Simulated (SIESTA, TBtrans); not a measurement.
# Transport through 17 atomic layers of CdS(001), S-terminated, between Ag(100) leads (relaxed at zero bias, lead layers held), part 2 of 2

Aim: how much does the transmission of 17 atomic layers of CdS(001), S-terminated, between Ag(100) leads (relaxed at zero bias, lead layers held) hang on the level of theory, and what does each level cost? The current runs along the third cell vector; the first and last atoms are layers of the leads.

SIESTA 5.4.2 and TBtrans 5.4.2; PBE, numerical atomic orbitals (DZP), PseudoDojo norm-conserving files converted to PSML; other levels are named step by step (the session's first sound run).

So far, conductance (G₀): step 5 (T(E) at 0 V, case PBE, DZP, periodic) 6.2e-4. Also open channels of the lead: step 5 1.84.

## (6) The junction at zero bias, case basis SZP

This step: PBE, numerical atomic orbitals (SZP), PseudoDojo norm-conserving files converted to PSML; periodic run of the junction (SIESTA 5.4.2).

Changed here: basis SZP. A smaller basis is cheaper as a rule and a larger one more complete; the conductance shows what that is worth. The electrode was run again at this level first.

DEV.fdf reads:

```
SystemLabel DEV
NumberOfAtoms 43
NumberOfSpecies 3
%block ChemicalSpeciesLabel
  1 47 Ag
  2 16 S
  3 48 Cd
%endblock ChemicalSpeciesLabel
LatticeConstant 1.0 Ang
%block LatticeVectors
  4.150000 0.000000 0.000000
  0.000000 4.150000 0.000000
  0.000000 0.000000 51.982097
%endblock LatticeVectors
AtomicCoordinatesFormat Ang
%block AtomicCoordinatesAndAtomicSpecies
  0.000000 0.000000 1.037500 1
  2.075000 2.075000 1.037500 1
  2.075000 0.000000 3.112500 1
  0.000000 2.075000 3.112500 1
  0.000000 0.000000 5.187500 1
  2.075000 2.075000 5.187500 1
  2.075000 0.000000 7.262500 1
  0.000000 2.075000 7.262500 1
  -0.000000 -0.000000 9.278197 1
  2.075000 2.075000 9.293251 1
  2.075000 -0.000000 11.254300 1
  -0.000000 2.075000 11.459273 1
  -0.000000 0.000000 13.069977 2
  2.075000 -0.000000 14.573148 3
  2.075000 2.075000 16.014319 2
  0.000000 2.075000 17.484110 3
  0.000000 0.000000 18.956069 2
  2.075000 0.000000 20.453951 3
  2.075000 2.075000 21.951138 2
  0.000000 2.075000 23.453730 3
  -0.000000 0.000000 24.954233 2
  2.075000 -0.000000 26.454117 3
  2.075000 2.075000 27.957332 2
  0.000000 2.075000 29.453717 3
  -0.000000 0.000000 30.952995 2
  2.075000 0.000000 32.423557 3
  2.075000 2.075000 33.892728 2
  0.000000 2.075000 35.333994 3
  0.000000 0.000000 36.838393 2
  2.075000 0.000000 38.447643 1
  0.000000 2.075000 38.653216 1
  -0.000000 0.000000 40.633334 1
  2.075000 2.075000 40.618292 1
  2.075000 0.000000 42.665711 1
  -0.000000 2.075000 42.665033 1
  0.000000 0.000000 44.719597 1
  2.075000 2.075000 44.719597 1
  2.075000 0.000000 46.794597 1
  0.000000 2.075000 46.794597 1
  0.000000 0.000000 48.869597 1
  2.075000 2.075000 48.869597 1
  2.075000 0.000000 50.944597 1
  0.000000 2.075000 50.944597 1
%endblock AtomicCoordinatesAndAtomicSpecies
XC.Functional GGA
XC.Authors PBE
PAO.BasisSize SZP
PAO.EnergyShift 0.01 Ry
PAO.SplitNorm 0.15
Mesh.Cutoff 300 Ry
ElectronicTemperature 300 K
Spin non-polarized
MaxSCFIterations 200
SCF.MustConverge true
SCF.DM.Tolerance 0.0001
SCF.H.Tolerance 0.001 eV
SCF.Mixer.Method Pulay
SCF.Mixer.Weight 0.05
SCF.Mixer.History 10
WriteMullikenPop 1
%block kgrid.MonkhorstPack
  6 0 0 0.0
  0 6 0 0.0
  0 0 2 0.0
%endblock kgrid.MonkhorstPack
%block TS.Elecs
  Left
  Right
%endblock TS.Elecs
%block TS.Elec.Left
  HS ELEC.TSHS
  DM-init bulk
  chemical-potential Left
  semi-inf-direction -A3
  electrode-position 1
  bulk true
  Eta 0.0001 eV
  Out-of-core true
  tbt.Out-of-core false
%endblock TS.Elec.Left
%block TS.Elec.Right
  HS ELEC.TSHS
  DM-init bulk
  chemical-potential Right
  semi-inf-direction +A3
  electrode-position end -1
  bulk true
  Eta 0.0001 eV
  Out-of-core true
  tbt.Out-of-core false
%endblock TS.Elec.Right
%block TS.ChemPots
  Left
  Right
%endblock TS.ChemPots
%block TS.ChemPot.Left
  mu V/2
  contour.eq
    begin
      C-Left
      T-Left
    end
%endblock TS.ChemPot.Left
%block TS.Contour.C-Left
  part circle
  from -130.0 eV + V/2 to -10 kT + V/2
  points 40
  method g-legendre
%endblock TS.Contour.C-Left
%block TS.Contour.T-Left
  part tail
  from prev to inf
  points 10
  method g-fermi
%endblock TS.Contour.T-Left
%block TS.ChemPot.Right
  mu -V/2
  contour.eq
    begin
      C-Right
      T-Right
    end
%endblock TS.ChemPot.Right
%block TS.Contour.C-Right
  part circle
  from -130.0 eV - V/2 to -10 kT - V/2
  points 40
  method g-legendre
%endblock TS.Contour.C-Right
%block TS.Contour.T-Right
  part tail
  from prev to inf
  points 10
  method g-fermi
%endblock TS.Contour.T-Right
TS.Elecs.Neglect.Principal true
TS.Contours.Eq.Pole 2.5 eV
%block TS.Contours.nEq
  neq
%endblock TS.Contours.nEq
%block TS.Contour.nEq.neq
  part line
  from -|V|/2 - 5 kT to |V|/2 + 5 kT
  delta 0.02 eV
  method mid-rule
%endblock TS.Contour.nEq.neq
Diag.ParallelOverK true
SaveElectrostaticPotential true
DM.UseSaveDM true
SolutionMethod diagon
TS.HS.Save true
```

Command:

```bash
> OMP_NUM_THREADS=1 mpirun -n 4 siesta DEV.fdf > szp.scf0.out
```

It took 3.8 min on 4 MPI ranks of Arm Neoverse V1, shared host; peak memory 1.3 GiB.

Numbers from this step:

| Property | Result |
| --- | --- |
| free energy | -150502.1971 eV |
| Fermi energy | -2.542 eV |
| orbitals | 523 |
| lead step | -0.02546 eV |

Counted from each run's Fermi level, the end layer's on-site energies lie 0.025 eV from those of the bulk electrode, a small step on average.

## (7) T(E) at 0 V, case basis SZP

This step: PBE, numerical atomic orbitals (SZP), PseudoDojo norm-conserving files converted to PSML; Hamiltonian of the periodic cell between leads' self-energies (TBtrans 5.4.2).

TBT.fdf reads:

```
TS.Voltage 0 eV
TBT.HS DEV.TSHS
%block TBT.k
  12 0 0 0.0
  0 12 0 0.0
  0 0 1 0.0
%endblock TBT.k
%block TBT.Contour.line
  from -1.02 eV to 1.02 eV
  delta 0.04 eV
  method mid-rule
%endblock TBT.Contour.line
TBT.T.Bulk true
TBT.DOS.Gf true
TBT.T.Eig 0
TBT.Elecs.Eta 0.0001 eV
%include DEV.fdf
```

Command:

```bash
> OMP_NUM_THREADS=1 mpirun -n 4 tbtrans TBT.fdf > szp.tbt0.out
```

Run time: 2.2 min. Hardware: 4 MPI ranks; peak memory 0.2 GiB.

Numbers from this step:

```
transmission at the Fermi level : 8.74e-5
conductance                     : 9.08e-5 G₀
conductance per area            : 4.09e10 S/m²
thermopower                     : -34.27 μV/K
```

One spin. Transmission against energy, zero at the Fermi level:

```tsv
energy (eV)	transmission
-1.000	1.2e-4
-0.960	9.9e-5
-0.880	7.1e-5
-0.840	6.2e-5
-0.800	5.5e-5
-0.720	4.5e-5
-0.680	4.1e-5
-0.640	3.9e-5
-0.560	3.5e-5
-0.520	3.5e-5
-0.440	3.4e-5
-0.400	3.5e-5
-0.360	3.6e-5
-0.280	3.9e-5
-0.240	4.2e-5
-0.200	4.6e-5
-0.120	5.6e-5
-0.080	6.4e-5
-0.040	7.4e-5
0.000	8.7e-5
0.040	1.1e-4
0.080	1.3e-4
0.120	1.6e-4
0.200	2.8e-4
0.240	3.9e-4
0.280	5.6e-4
0.360	0.00139
0.400	0.00238
0.440	0.00418
0.520	0.00734
0.560	0.00645
0.640	0.00678
0.680	0.0115
0.720	0.0246
0.760	0.0282
0.800	0.0185
0.840	0.0136
0.880	0.0128
0.960	0.0382
1.000	0.0269
```

The conductance is 9.1e-5 G0, 0.15 times that of the case PBE, DZP, periodic. The thermopower is negative, since T(E) rises through the Fermi level. A single transverse k-point gives 87 % of T at the Fermi level, so the value hangs on the mesh. By hand: Mott's formula S = −(π²k²T/3e) d ln T/dE has the factor 7.33 µV/K × eV at 300 K; T(−0.05 eV) = 7.16e-5 and T(+0.05 eV) = 1.11e-4 give a slope of 4.39 per eV and S ≈ -32.2 µV/K, against -34.3 from the full integral. Per area that is a resistance of 24.5 Ω µm².

## (8) The ladder of levels

This step: transmission of one junction over levels of basis, functional and code, with cost (SIESTA post-processed).

The levels are set side by side. They share one geometry, unless a row names other leads, so they differ by the settings that each row names.

Times from shared hosts. Ladder, by row:

```tsv
level	program	T at E_F, sum over listed spins	conductance (G0)	r.m.s. of T(E) from the first row	core-minutes, all zero-bias steps
PBE, DZP, periodic	TBtrans	5.56e-4	6.19e-4	0	68.99
basis SZP	TBtrans	8.74e-5	9.08e-5	0.008063	24.67
```

1e-10 stands for smaller values and for energies where a level's lead has no channel. Table of transmission by energy, zero at the Fermi level:

```tsv
energy (eV)	PBE, DZP, periodic	basis SZP
-1.000	2.8e-4	1.2e-4
-0.960	2.3e-4	9.9e-5
-0.880	1.6e-4	7.1e-5
-0.840	1.4e-4	6.2e-5
-0.800	1.3e-4	5.5e-5
-0.720	1.1e-4	4.5e-5
-0.680	1.0e-4	4.1e-5
-0.640	9.6e-5	3.9e-5
-0.560	9.2e-5	3.5e-5
-0.520	9.2e-5	3.5e-5
-0.440	9.8e-5	3.4e-5
-0.400	1.0e-4	3.5e-5
-0.360	1.1e-4	3.6e-5
-0.280	1.3e-4	3.9e-5
-0.240	1.5e-4	4.2e-5
-0.200	1.8e-4	4.6e-5
-0.120	2.6e-4	5.6e-5
-0.080	3.2e-4	6.4e-5
-0.040	4.2e-4	7.4e-5
0.000	5.6e-4	8.7e-5
0.040	7.7e-4	1.1e-4
0.080	0.00112	1.3e-4
0.120	0.00172	1.6e-4
0.200	0.00437	2.8e-4
0.240	0.00637	3.9e-4
0.280	0.00744	5.6e-4
0.360	0.00654	0.00139
0.400	0.00705	0.00238
0.440	0.0101	0.00418
0.520	0.0305	0.00734
0.560	0.0250	0.00645
0.640	0.0152	0.00678
0.680	0.0166	0.0115
0.720	0.0281	0.0246
0.760	0.0395	0.0282
0.800	0.0281	0.0185
0.840	0.0259	0.0136
0.880	0.0278	0.0128
0.960	0.0398	0.0382
1.000	0.0582	0.0269
```

## (9) Results

```
conductance, PBE, DZP, periodic                                                      : 6.2e-4 G₀
conductance, basis SZP                                                               : 9.1e-5 G₀
largest force component left on a free atom in the relaxation shown, at its settings : 0.0969 eV/Å
```

The conductance is 6.2e-4 G0 by PBE, DZP, periodic and spans 9.1e-5 (basis SZP) to 6.2e-4 G0 (PBE, DZP, periodic) over the 2 levels of the ladder counted here; side tests aren't counted. So the choice decides the result. In the case PBE, DZP, periodic the junction passes 0.034 % of what the lead's channels allow, which is tunnelling. Among rungs that give a conductance the cost spans 25 to 69 core-minutes on shared hosts, where costs within about 30 % count as alike and the number of cycles enters too; no other level comes within 10 % of the conductance by PBE, DZP, periodic. The transverse mesh and the energy step were not refined, so the conductance is not shown to be converged. The barrier is strained to the lead's lattice, with one termination and registry; semilocal functionals give it too small a gap. Of the session's 8 records, 1 is not shown: repeated electrode runs and relaxations, cycles of the same form as earlier ones, some side tests of settings, or summaries that rest on unsound runs.

[Logs are printed without paths, hosts, clocks, repeated set-up lines and the standing remarks that a program may print on its own settings, such as how far it seeks lower states.]

[Hosts, paths, dates, database ids (printed as entryN), source tags and the programs' standing remarks are cut or masked in the printed files.]
